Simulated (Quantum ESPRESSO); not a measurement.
# BN(110), H on both faces, stepped through the number of layers, part 7 of 10

Wanted: a table for BN(110), H on both faces against the number of layers, and what can be fitted to it.

Quantum ESPRESSO 7.5; plane-wave DFT, PBE, GBRV ultrasoft pseudopotentials.

So far. Step 8 (Potential by pp.x, 3 layers): The slope in the vacuum is 0.100 eV/Å for an applied 0.10 V/Å, as it should be. Step 10 (Band structure, 3 layers): Along this path the valence top lies at Γ and the conduction bottom at Γ.

### 11. Relaxation with pw.x, 4 layers

System of this step: BN(110), H on both faces, 4 layers. The cell holds 12 atoms: 4 H, 4 B and 4 N. Its edges and angles: a = 3.624 Å, b = 2.562 Å, c = 21.772 Å, α = 90.0°, β = 90.0°, γ = 90.0°. It derives from BN. Vacuum lies along c.

The input, m1.relax.in:

```
&control
  prefix = 'm1.relax'
  outdir = './out'
  pseudo_dir = './pseudo'
  nstep = 80
  forc_conv_thr = 0.0006
  calculation = 'relax'
/
&system
  ibrav = 0
  nat = 12
  ntyp = 3
  ecutwfc = 40
  ecutrho = 200
  occupations = 'smearing'
  smearing = 'fd'
  degauss = 0.002
/
&electrons
  conv_thr = 1e-08
  mixing_beta = 0.4
  electron_maxstep = 120
  mixing_mode = 'plain'
/
&ions
/
ATOMIC_SPECIES
  H   1.0080  h_pbe_v1.4.uspp.F.UPF
  B   10.8100  b_pbe_v1.4.uspp.F.UPF
  N   14.0070  n_pbe_v1.2.uspp.F.UPF
CELL_PARAMETERS angstrom
  3.62362632200000 0.00000000000000 0.00000000000000
  0.00000000000000 2.56232690000000 0.00000000000000
  0.00000000000000 0.00000000000000 21.77180105348630
ATOMIC_POSITIONS crystal
  H   0.809140406900 0.000000000000 0.366807780072
  H   0.420183137200 0.500000000000 0.371674611169
  B   0.000000000000 0.000000000000 0.411732374815
  N   0.250000000000 0.500000000000 0.411732374815
  B   0.500000000000 0.500000000000 0.470577458272
  N   0.750000000000 0.000000000000 0.470577458272
  B   0.000000000000 0.000000000000 0.529422541728
  N   0.250000000000 0.500000000000 0.529422541728
  B   0.500000000000 0.500000000000 0.588267625185
  N   0.750000000000 0.000000000000 0.588267625185
  H   0.920183137200 0.000000000000 0.628325388831
  H   0.309140406900 0.500000000000 0.633192219928
K_POINTS automatic
  6 8 1 0 0 0
```

Launch:

```console
> OMP_NUM_THREADS=1 mpirun -n 4 pw.x -nk 2 -in m1.relax.in > m1.relax.out
```

Log:

```text
[banner, memory and clock lines left out]
Program PWSCF v.7.5 starts
[...]
Message from routine setup:
[...]
number of electrons       =        36.00
     number of Kohn-Sham states=           22
     kinetic-energy cutoff     =      40.0000  Ry
     charge density cutoff     =     200.0000  Ry
[...]
number of k points=    20  Fermi-Dirac smearing, width (Ry)=  0.0020
[...]
Dense  grid:    65119 G-vectors     FFT dimensions: (  32,  24, 192)
[...]
negative rho (up, down):  8.922E-05 0.000E+00
     Starting wfcs are   36 randomized atomic wfcs
[...]
negative rho (up, down):  1.417E-04 0.000E+00
[...]
estimated scf accuracy    <       1.23999540 Ry
[...]
negative rho (up, down):  2.552E-04 0.000E+00
[...]
estimated scf accuracy    <       0.14218827 Ry
[...]
negative rho (up, down):  3.493E-04 0.000E+00
[...]
estimated scf accuracy    <       0.03541918 Ry
[...]
negative rho (up, down):  4.033E-04 0.000E+00
[...]
estimated scf accuracy    <       0.00258845 Ry
[...]
negative rho (up, down):  4.310E-04 0.000E+00
[...]
estimated scf accuracy    <       0.00025823 Ry
[...]
negative rho (up, down):  4.481E-04 0.000E+00
[...]
estimated scf accuracy    <       0.00002816 Ry
[...]
negative rho (up, down):  4.577E-04 0.000E+00
[...]
estimated scf accuracy    <       0.00000340 Ry
[...]
negative rho (up, down):  4.635E-04 0.000E+00
[...]
estimated scf accuracy    <       0.00000065 Ry
[...]
negative rho (up, down):  4.669E-04 0.000E+00
[...]
estimated scf accuracy    <       0.00000020 Ry
[...]
negative rho (up, down):  4.690E-04 0.000E+00
[...]
estimated scf accuracy    <       0.00000004 Ry
[...]
negative rho (up, down):  4.720E-04 0.000E+00
[...]
the Fermi energy is     0.8202 ev
!    total energy              =    -111.46757543 Ry
     estimated scf accuracy    <          5.0E-09 Ry
     smearing contrib. (-TS)   =       0.00000000 Ry
     internal energy E=F+TS    =    -111.46757543 Ry
[...]
one-electron contribution =   -1788.21888040 Ry
     hartree contribution      =     904.45733425 Ry
     xc contribution           =     -36.93513930 Ry
     ewald contribution        =     809.22911003 Ry
     convergence has been achieved in  11 iterations
     negative rho (up, down):  4.720E-04 0.000E+00
[...]
Total force =     0.094345     Total SCF correction =     0.000211
[...]
negative rho (up, down):  4.741E-04 0.000E+00
[...]
negative rho (up, down):  4.734E-04 0.000E+00
[...]
estimated scf accuracy    <       0.00144173 Ry
[...]
negative rho (up, down):  4.747E-04 0.000E+00
[...]
estimated scf accuracy    <       0.00014886 Ry
[...]
negative rho (up, down):  4.756E-04 0.000E+00
[...]
estimated scf accuracy    <       0.00003322 Ry
[...]
negative rho (up, down):  4.763E-04 0.000E+00
[...]
estimated scf accuracy    <       0.00000398 Ry
[...]
negative rho (up, down):  4.768E-04 0.000E+00
[...]
estimated scf accuracy    <       0.00000034 Ry
[...]
negative rho (up, down):  4.772E-04 0.000E+00
[...]
estimated scf accuracy    <       0.00000004 Ry
[...]
negative rho (up, down):  4.778E-04 0.000E+00
[...]
the Fermi energy is     0.8158 ev
!    total energy              =    -111.47273806 Ry
     estimated scf accuracy    <          3.7E-09 Ry
     smearing contrib. (-TS)   =       0.00000000 Ry
     internal energy E=F+TS    =    -111.47273806 Ry
[...]
one-electron contribution =   -1787.80536140 Ry
     hartree contribution      =     904.15575953 Ry
     xc contribution           =     -36.96803066 Ry
     ewald contribution        =     809.14489447 Ry
     convergence has been achieved in   7 iterations
     negative rho (up, down):  4.778E-04 0.000E+00
[...]
Total force =     0.058151     Total SCF correction =     0.000122
[...]
negative rho (up, down):  4.783E-04 0.000E+00
[...]
negative rho (up, down):  4.682E-04 0.000E+00
[...]
estimated scf accuracy    <       0.00074570 Ry
[...]
negative rho (up, down):  4.662E-04 0.000E+00
[...]
estimated scf accuracy    <       0.00012272 Ry
[...]
negative rho (up, down):  4.674E-04 0.000E+00
[...]
estimated scf accuracy    <       0.00002345 Ry
[...]
negative rho (up, down):  4.687E-04 0.000E+00
[...]
estimated scf accuracy    <       0.00000217 Ry
[...]
negative rho (up, down):  4.695E-04 0.000E+00
[...]
estimated scf accuracy    <       0.00000026 Ry
[...]
negative rho (up, down):  4.699E-04 0.000E+00
[...]
estimated scf accuracy    <       0.00000001 Ry
[...]
negative rho (up, down):  4.708E-04 0.000E+00
[...]
the Fermi energy is     0.7856 ev
!    total energy              =    -111.47569573 Ry
     estimated scf accuracy    <          1.4E-09 Ry
     smearing contrib. (-TS)   =       0.00000000 Ry
     internal energy E=F+TS    =    -111.47569573 Ry
[...]
one-electron contribution =   -1790.92568123 Ry
     hartree contribution      =     905.69962429 Ry
     xc contribution           =     -36.97896529 Ry
     ewald contribution        =     810.72932650 Ry
     convergence has been achieved in   7 iterations
     negative rho (up, down):  4.708E-04 0.000E+00
[...]
Total force =     0.037248     Total SCF correction =     0.000028
[...]
negative rho (up, down):  4.706E-04 0.000E+00
[...]
negative rho (up, down):  4.638E-04 0.000E+00
[...]
estimated scf accuracy    <       0.00053175 Ry
[...]
negative rho (up, down):  4.645E-04 0.000E+00
[...]
estimated scf accuracy    <       0.00011196 Ry
[...]
negative rho (up, down):  4.665E-04 0.000E+00
[...]
estimated scf accuracy    <       0.00001083 Ry
[...]
negative rho (up, down):  4.681E-04 0.000E+00
[...]
estimated scf accuracy    <       0.00000185 Ry
[...]
negative rho (up, down):  4.692E-04 0.000E+00
[...]
estimated scf accuracy    <       0.00000019 Ry
[...]
negative rho (up, down):  4.699E-04 0.000E+00
[...]
estimated scf accuracy    <       0.00000002 Ry
[...]
negative rho (up, down):  4.710E-04 0.000E+00
[...]
the Fermi energy is     0.7645 ev
!    total energy              =    -111.47750329 Ry
     estimated scf accuracy    <          1.4E-09 Ry
     smearing contrib. (-TS)   =       0.00000000 Ry
     internal energy E=F+TS    =    -111.47750329 Ry
[...]
one-electron contribution =   -1794.14422840 Ry
     hartree contribution      =     907.27341652 Ry
[...]
negative rho (up, down):  4.737E-04 0.000E+00
[...]
the Fermi energy is     0.7508 ev
!    total energy              =    -111.47811446 Ry
     estimated scf accuracy    <          6.9E-10 Ry
     smearing contrib. (-TS)   =       0.00000000 Ry
     internal energy E=F+TS    =    -111.47811446 Ry
[...]
one-electron contribution =   -1796.25420843 Ry
     hartree contribution      =     908.30426834 Ry
     xc contribution           =     -36.99672833 Ry
     ewald contribution        =     813.46855395 Ry
     convergence has been achieved in   7 iterations
     negative rho (up, down):  4.737E-04 0.000E+00
[...]
Total force =     0.015310     Total SCF correction =     0.000043
[...]
negative rho (up, down):  4.728E-04 0.000E+00
[...]
negative rho (up, down):  4.734E-04 0.000E+00
[...]
estimated scf accuracy    <       0.00004721 Ry
[...]
negative rho (up, down):  4.744E-04 0.000E+00
[...]
estimated scf accuracy    <       0.00001374 Ry
[...]
negative rho (up, down):  4.748E-04 0.000E+00
[...]
estimated scf accuracy    <       0.00000062 Ry
[...]
negative rho (up, down):  4.751E-04 0.000E+00
[...]
estimated scf accuracy    <       0.00000013 Ry
[...]
negative rho (up, down):  4.753E-04 0.000E+00
[...]
estimated scf accuracy    <       0.00000002 Ry
[...]
negative rho (up, down):  4.754E-04 0.000E+00
[...]
estimated scf accuracy    <          1.8E-09 Ry
[...]
negative rho (up, down):  4.755E-04 0.000E+00
[...]
the Fermi energy is     0.7451 ev
!    total energy              =    -111.47842250 Ry
     estimated scf accuracy    <          3.4E-10 Ry
     smearing contrib. (-TS)   =       0.00000000 Ry
     internal energy E=F+TS    =    -111.47842250 Ry
[...]
one-electron contribution =   -1797.33433133 Ry
     hartree contribution      =     908.83383344 Ry
     xc contribution           =     -37.00022818 Ry
     ewald contribution        =     814.02230357 Ry
     convergence has been achieved in   7 iterations
     negative rho (up, down):  4.755E-04 0.000E+00
[...]
Total force =     0.013675     Total SCF correction =     0.000065
[...]
negative rho (up, down):  4.749E-04 0.000E+00
[...]
negative rho (up, down):  4.752E-04 0.000E+00
[...]
estimated scf accuracy    <       0.00006140 Ry
[...]
negative rho (up, down):  4.758E-04 0.000E+00
[...]
estimated scf accuracy    <       0.00001611 Ry
[...]
negative rho (up, down):  4.761E-04 0.000E+00
[...]
estimated scf accuracy    <       0.00000075 Ry
[...]
negative rho (up, down):  4.763E-04 0.000E+00
[...]
estimated scf accuracy    <       0.00000012 Ry
[...]
negative rho (up, down):  4.764E-04 0.000E+00
[...]
estimated scf accuracy    <       0.00000002 Ry
[...]
negative rho (up, down):  4.765E-04 0.000E+00
[...]
estimated scf accuracy    <          2.4E-09 Ry
[...]
negative rho (up, down):  4.765E-04 0.000E+00
[...]
estimated scf accuracy    <          4.7E-10 Ry
[...]
negative rho (up, down):  4.766E-04 0.000E+00
[...]
the Fermi energy is     0.7415 ev
!    total energy              =    -111.47870387 Ry
     estimated scf accuracy    <          1.3E-10 Ry
     smearing contrib. (-TS)   =       0.00000000 Ry
     internal energy E=F+TS    =    -111.47870387 Ry
[...]
one-electron contribution =   -1798.10742716 Ry
     hartree contribution      =     909.20998410 Ry
     xc contribution           =     -37.00337912 Ry
     ewald contribution        =     814.42211831 Ry
     convergence has been achieved in   8 iterations
     negative rho (up, down):  4.766E-04 0.000E+00
[...]
Total force =     0.012074     Total SCF correction =     0.000045
[...]
negative rho (up, down):  4.757E-04 0.000E+00
[...]
negative rho (up, down):  4.756E-04 0.000E+00
[...]
estimated scf accuracy    <       0.00016113 Ry
[...]
negative rho (up, down):  4.760E-04 0.000E+00
[...]
estimated scf accuracy    <       0.00003815 Ry
[...]
negative rho (up, down):  4.764E-04 0.000E+00
[...]
estimated scf accuracy    <       0.00000210 Ry
[...]
negative rho (up, down):  4.767E-04 0.000E+00
[...]
estimated scf accuracy    <       0.00000030 Ry
[...]
negative rho (up, down):  4.768E-04 0.000E+00
[...]
estimated scf accuracy    <       0.00000005 Ry
[...]
negative rho (up, down):  4.769E-04 0.000E+00
[...]
estimated scf accuracy    <          6.1E-09 Ry
[...]
negative rho (up, down):  4.770E-04 0.000E+00
[...]
estimated scf accuracy    <          7.8E-10 Ry
[...]
negative rho (up, down):  4.771E-04 0.000E+00
[...]
the Fermi energy is     0.7388 ev
!    total energy              =    -111.47897560 Ry
     estimated scf accuracy    <          5.4E-11 Ry
     smearing contrib. (-TS)   =       0.00000000 Ry
     internal energy E=F+TS    =    -111.47897560 Ry
[...]
one-electron contribution =   -1798.73403434 Ry
     hartree contribution      =     909.51127579 Ry
     xc contribution           =     -37.00787446 Ry
     ewald contribution        =     814.75165741 Ry
     convergence has been achieved in   8 iterations
     negative rho (up, down):  4.771E-04 0.000E+00
[...]
Total force =     0.008193     Total SCF correction =     0.000014
[...]
negative rho (up, down):  4.768E-04 0.000E+00
[...]
negative rho (up, down):  4.766E-04 0.000E+00
[...]
estimated scf accuracy    <       0.00003190 Ry
[...]
negative rho (up, down):  4.765E-04 0.000E+00
[...]
estimated scf accuracy    <       0.00000715 Ry
[...]
negative rho (up, down):  4.765E-04 0.000E+00
[...]
estimated scf accuracy    <       0.00000041 Ry
[...]
negative rho (up, down):  4.765E-04 0.000E+00
[...]
estimated scf accuracy    <       0.00000006 Ry
[...]
negative rho (up, down):  4.765E-04 0.000E+00
[...]
estimated scf accuracy    <       0.00000001 Ry
[...]
negative rho (up, down):  4.766E-04 0.000E+00
[...]
estimated scf accuracy    <          1.2E-09 Ry
[...]
negative rho (up, down):  4.766E-04 0.000E+00
[...]
the Fermi energy is     0.7396 ev
!    total energy              =    -111.47904203 Ry
     estimated scf accuracy    <          1.9E-10 Ry
     smearing contrib. (-TS)   =       0.00000000 Ry
     internal energy E=F+TS    =    -111.47904203 Ry
[...]
one-electron contribution =   -1798.52288088 Ry
     hartree contribution      =     909.40245351 Ry
     xc contribution           =     -37.00908278 Ry
     ewald contribution        =     814.65046812 Ry
     convergence has been achieved in   7 iterations
     negative rho (up, down):  4.766E-04 0.000E+00
[...]
Total force =     0.004237     Total SCF correction =     0.000025
[...]
negative rho (up, down):  4.765E-04 0.000E+00
[...]
negative rho (up, down):  4.762E-04 0.000E+00
[...]
estimated scf accuracy    <       0.00000365 Ry
[...]
negative rho (up, down):  4.762E-04 0.000E+00
[...]
estimated scf accuracy    <       0.00000077 Ry
[...]
negative rho (up, down):  4.761E-04 0.000E+00
[...]
estimated scf accuracy    <       0.00000008 Ry
[...]
negative rho (up, down):  4.761E-04 0.000E+00
[...]
estimated scf accuracy    <       0.00000001 Ry
[...]
negative rho (up, down):  4.760E-04 0.000E+00
[...]
estimated scf accuracy    <          1.3E-09 Ry
[...]
negative rho (up, down):  4.760E-04 0.000E+00
[...]
the Fermi energy is     0.7406 ev
!    total energy              =    -111.47905901 Ry
     estimated scf accuracy    <          5.4E-11 Ry
     smearing contrib. (-TS)   =       0.00000000 Ry
     internal energy E=F+TS    =    -111.47905901 Ry
[...]
one-electron contribution =   -1798.07947397 Ry
     hartree contribution      =     909.18108767 Ry
     xc contribution           =     -37.00843618 Ry
     ewald contribution        =     814.42776348 Ry
     convergence has been achieved in   6 iterations
     negative rho (up, down):  4.760E-04 0.000E+00
[...]
```

It took 89 s on 4 MPI ranks of Arm Neoverse V2, shared host; peak memory 0.33 GiB; 5.9 min of CPU time.

Relaxation path:

| step | energy less that of the first step (eV) | largest force (eV/Å) |
| --- | --- | --- |
| 1 | 0.0000 | 1.4623 |
| 2 | -0.0702 | 0.8944 |
| 3 | -0.1105 | 0.3358 |
| 4 | -0.1351 | 0.2381 |
| 5 | -0.1434 | 0.1974 |
| 6 | -0.1476 | 0.1547 |
| 7 | -0.1514 | 0.1333 |
| 8 | -0.1551 | 0.1167 |
| 9 | -0.1560 | 0.0589 |
| 10 | -0.1562 | 0.0208 |
| 11 | -0.1563 | 0.0214 |
| 12 | -0.1564 | 0.0201 |
| 13 | -0.1565 | 0.0168 |
| 14 | -0.1565 | 0.0063 |

The atoms that moved most (Å):

| atom | dx | dy | dz | length |
| --- | --- | --- | --- | --- |
| H12 | 0.053 | 0.000 | 0.078 | 0.095 |
| H1 | 0.053 | 0.000 | -0.078 | 0.095 |
| H11 | -0.038 | 0.000 | -0.075 | 0.084 |
| H2 | -0.038 | 0.000 | 0.075 | 0.084 |
| N10 | -0.022 | 0.000 | -0.041 | 0.047 |
| N4 | -0.022 | 0.000 | 0.041 | 0.047 |
| B5 | 0.008 | 0.000 | 0.009 | 0.012 |
| B7 | 0.008 | 0.000 | -0.009 | 0.012 |

The relaxed structure:

```cif
data_structure
_symmetry_space_group_name_H-M 'P 1'
_symmetry_Int_Tables_number 1
_cell_length_a 3.6236
_cell_length_b 2.5623
_cell_length_c 21.7718
_cell_angle_alpha 90.000
_cell_angle_beta 90.000
_cell_angle_gamma 90.000
_cell_volume 202.15
loop_
_atom_site_label
_atom_site_type_symbol
_atom_site_fract_x
_atom_site_fract_y
_atom_site_fract_z
_atom_site_occupancy
H1 H 0.82383 0.00000 0.36321 1
H2 H 0.40962 0.50000 0.37512 1
B3 B 0.99947 0.00000 0.41125 1
N4 N 0.24382 0.50000 0.41363 1
B5 B 0.50227 0.50000 0.47100 1
N6 N 0.75033 0.00000 0.47023 1
B7 B 0.00227 0.00000 0.52900 1
N8 N 0.25033 0.50000 0.52977 1
B9 B 0.49947 0.50000 0.58875 1
N10 N 0.74382 0.00000 0.58637 1
H11 H 0.90962 0.00000 0.62488 1
H12 H 0.32383 0.50000 0.63679 1
```

The relaxation lowers the energy by 13 meV an atom.

Read from the output:

```
free energy  : -1516.7501 eV
Fermi energy : 0.7361 eV
```

### 12. SCF with pw.x, 4 layers

The input, m1.f0.in:

```
&control
  prefix = 'm1.f0'
  outdir = './out'
  pseudo_dir = './pseudo'
  calculation = 'scf'
  tprnfor = .true.
  tefield = .true.
  dipfield = .true.
/
&system
  ibrav = 0
  nat = 12
  ntyp = 3
  ecutwfc = 40
  ecutrho = 200
  occupations = 'smearing'
  smearing = 'fd'
  degauss = 0.002
  edir = 3
  emaxpos = 0.97
  eopreg = 0.04
  eamp = 0.0
  nbnd = 22
/
&electrons
  conv_thr = 1e-09
  mixing_beta = 0.4
  electron_maxstep = 120
  mixing_mode = 'plain'
/
ATOMIC_SPECIES
  H   1.0080  h_pbe_v1.4.uspp.F.UPF
  B   10.8100  b_pbe_v1.4.uspp.F.UPF
  N   14.0070  n_pbe_v1.2.uspp.F.UPF
CELL_PARAMETERS angstrom
  3.62362632200000 0.00000000000000 0.00000000000000
  0.00000000000000 2.56232690000000 0.00000000000000
  0.00000000000000 0.00000000000000 21.77180105348630
ATOMIC_POSITIONS crystal
  H   0.823825171800 0.000000000000 0.363213791500
  H   0.409615435700 0.500000000000 0.375123436000
  B   -0.000532494100 0.000000000000 0.411254419300
  N   0.243818100900 0.500000000000 0.413630843400
  B   0.502267854600 0.500000000000 0.471000446400
  N   0.750329475200 0.000000000000 0.470225565500
  B   0.002267854600 0.000000000000 0.528999553600
  N   0.250329475200 0.500000000000 0.529774434500
  B   0.499467505900 0.500000000000 0.588745580700
  N   0.743818100900 0.000000000000 0.586369156600
  H   0.909615435700 0.000000000000 0.624876564000
  H   0.323825171800 0.500000000000 0.636786208500
K_POINTS automatic
  6 8 1 0 0 0
```

Launch:

```console
> OMP_NUM_THREADS=1 mpirun -n 4 pw.x -nk 2 -in m1.f0.in > m1.f0.out
```

Log:

```text
[banner, memory and clock lines left out]
Program PWSCF v.7.5 starts
[...]
number of electrons       =        36.00
     number of Kohn-Sham states=           22
     kinetic-energy cutoff     =      40.0000  Ry
     charge density cutoff     =     200.0000  Ry
[...]
number of k points=    26  Fermi-Dirac smearing, width (Ry)=  0.0020
[...]
Dense  grid:    65119 G-vectors     FFT dimensions: (  32,  24, 192)
[...]
negative rho (up, down):  9.396E-05 0.000E+00
[...]
Starting wfcs are   36 randomized atomic wfcs
[...]
negative rho (up, down):  1.445E-04 0.000E+00
[...]
estimated scf accuracy    <       1.25524533 Ry
[...]
negative rho (up, down):  2.603E-04 0.000E+00
[...]
estimated scf accuracy    <       0.14241812 Ry
[...]
negative rho (up, down):  3.528E-04 0.000E+00
[...]
estimated scf accuracy    <       0.03539104 Ry
[...]
negative rho (up, down):  4.058E-04 0.000E+00
[...]
estimated scf accuracy    <       0.00252531 Ry
[...]
negative rho (up, down):  4.325E-04 0.000E+00
[...]
estimated scf accuracy    <       0.00023565 Ry
[...]
negative rho (up, down):  4.493E-04 0.000E+00
[...]
estimated scf accuracy    <       0.00002642 Ry
[...]
negative rho (up, down):  4.590E-04 0.000E+00
[...]
estimated scf accuracy    <       0.00000312 Ry
[...]
negative rho (up, down):  4.649E-04 0.000E+00
[...]
estimated scf accuracy    <       0.00000059 Ry
[...]
negative rho (up, down):  4.684E-04 0.000E+00
[...]
estimated scf accuracy    <       0.00000013 Ry
[...]
negative rho (up, down):  4.705E-04 0.000E+00
[...]
estimated scf accuracy    <       0.00000004 Ry
[...]
negative rho (up, down):  4.717E-04 0.000E+00
[...]
Total length         39.4970 bohr
[...]
estimated scf accuracy    <          4.4E-09 Ry
[...]
negative rho (up, down):  4.736E-04 0.000E+00
[...]
Computed dipole along edir(3) :
        Dipole               -0.0000 Ry au,         -0.0000 Debye
        Dipole field         -0.0000 Ry au,
        Potential amp.        0.0000 Ry
        Total length         39.4970 bohr
[...]
the Fermi energy is     0.7361 ev
!    total energy              =    -111.47907573 Ry
     estimated scf accuracy    <          4.1E-10 Ry
     smearing contrib. (-TS)   =       0.00000000 Ry
     internal energy E=F+TS    =    -111.47907573 Ry
[...]
one-electron contribution =   -1796.57864141 Ry
     hartree contribution      =     908.42974162 Ry
     xc contribution           =     -37.00101697 Ry
     ewald contribution        =     813.67084104 Ry
     electric field correction =       0.00000000 Ry
     convergence has been achieved in  12 iterations
     negative rho (up, down):  4.736E-04 0.000E+00
[...]
Total force =     0.000421     Total SCF correction =     0.000051
[...]
```

The job ended after 15 s (4 MPI ranks; peak memory 0.33 GiB).

This step gave:

| Property | Result |
| --- | --- |
| valence top, on the run's zero | -1.364 eV |
| conduction bottom, on the run's zero | 2.894 eV |
| gap by band count | 4.259 eV |

(Continued in part 8 of 10.)

[Logs are printed without paths, hosts, clocks, repeated set-up lines and the standing remarks that a program may print on its own settings, such as how far it seeks lower states.]

[Hosts, paths, dates, database ids (printed as entryN), source tags and the programs' standing remarks are cut or masked in the printed files.]

[Maps of the electrostatic potential energy from the unnamed code leave out the sawtooth potential of an applied field or a dipole correction, so their vacuum need not be flat; planar profiles and work functions include it.]
